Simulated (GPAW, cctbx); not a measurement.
# Au under hydrostatic strain (PBE): the 111 structure factor

Question: how do the X-ray and electron structure factors of 111 follow the lattice constant, and does the bonding part keep its size?

Au (Fm-3m, 4 atoms in the cube) is run at 7 fixed lattice constants; settings at the smallest: PBE, 600 eV, 13×13×13 k-points, Fermi–Dirac width 0.1 eV. All densities: GPAW, PBE, all-electron density rebuilt from PAW, static atoms, no spin–orbit coupling; “free” means superposed spherical PBE atoms. F and V are absolute values.

```
 a (Å)   d (Å)  F free (e)  F crystal (e)  ΔF (e)  V free (V)  V crystal (V)  Δρ at the bond midpoint (e/Å³)
3.9936  2.3057      263.36         262.79   -0.58      20.137         20.359                           +0.04
4.1101  2.3730      265.37         264.79   -0.59      18.819         19.038                           +0.03
4.1600  2.4018      266.20         265.62   -0.59      18.289         18.505                           +0.03
4.2141  2.4330      267.08         266.50   -0.58      17.736         17.947                           +0.03
4.2682  2.4642      267.94         267.36   -0.58      17.205         17.412                           +0.03
4.3264  2.4978      268.83         268.26   -0.57      16.657         16.858                           +0.03
```

**Problem.** Fit |V(111)| of the crystal against a and predict it at a = 4.0560 Å.

Take x = a − 4.2. Least squares by hand for |V| = A + B·x, n = 6: Σx = -0.12760, Σy = 110.1190, Σx² = 0.073110, Σxy = -3.0824. B = (nΣxy − ΣxΣy)/(nΣx² − (Σx)²) = -10.5197, A = (Σy − BΣx)/n = 18.1294. Residuals: +0.058, -0.037, -0.045, -0.034, 0.000, +0.058 V.

At x = -0.1440 the line gives 19.644 V.

A parabola through the same points has an x² coefficient of +3.7502 (r.m.s. residual 0.001, against 0.044 for the line) and gives 19.639 V.

The withheld run gives 19.637 V: the line misses by +0.007 and the parabola by +0.002 V, on a range of 3.501 V across the series. The line's close hit is chance: its residuals are curved and cross zero near this point. Its full row: a (Å) 4.0560, d (Å) 2.3417, F free (e) 264.45, F crystal (e) 263.87, ΔF (e) -0.58, V free (V) 19.417, V crystal (V) 19.637, Δρ at the bond midpoint (e/Å³) +0.03.

|V| falls by 0.438 V, or 2.4 %, for each per cent of expansion. The bonding part ΔF goes from -0.58 e at the smallest cell to -0.57 e at the largest, nearly constant. In V it is worth +1.1 to +1.2 %.

Measured cost of this study's runs, whether or not they are used above (Au), on shared hosts:

| program | run | level | atoms | k-mesh | cutoff | hardware | runs | wall time |
| --- | --- | --- | --- | --- | --- | --- | --- | --- |
| GPAW | SCF and density | PBE | 1 | 13×13×13 | 600 eV | 4 MPI ranks of Arm Neoverse V2 | 2 | 4.7 to 6 s each |
| cctbx | structure factors | – | – | – | – | 1 thread of Arm Neoverse V2 | 7 | 0.24 to 0.28 s each |
| GPAW | SCF and density | PBE | 1 | 12×12×12 | 600 eV | 4 MPI ranks of Arm Neoverse V2 | 5 | 5.3 to 5.6 s each |

Each time is that of one step. Some steps read the files of earlier runs, which need not all be listed here.

[Logs are printed without paths, hosts, clocks, repeated set-up lines and the standing remarks that a program may print on its own settings, such as how far it seeks lower states.]
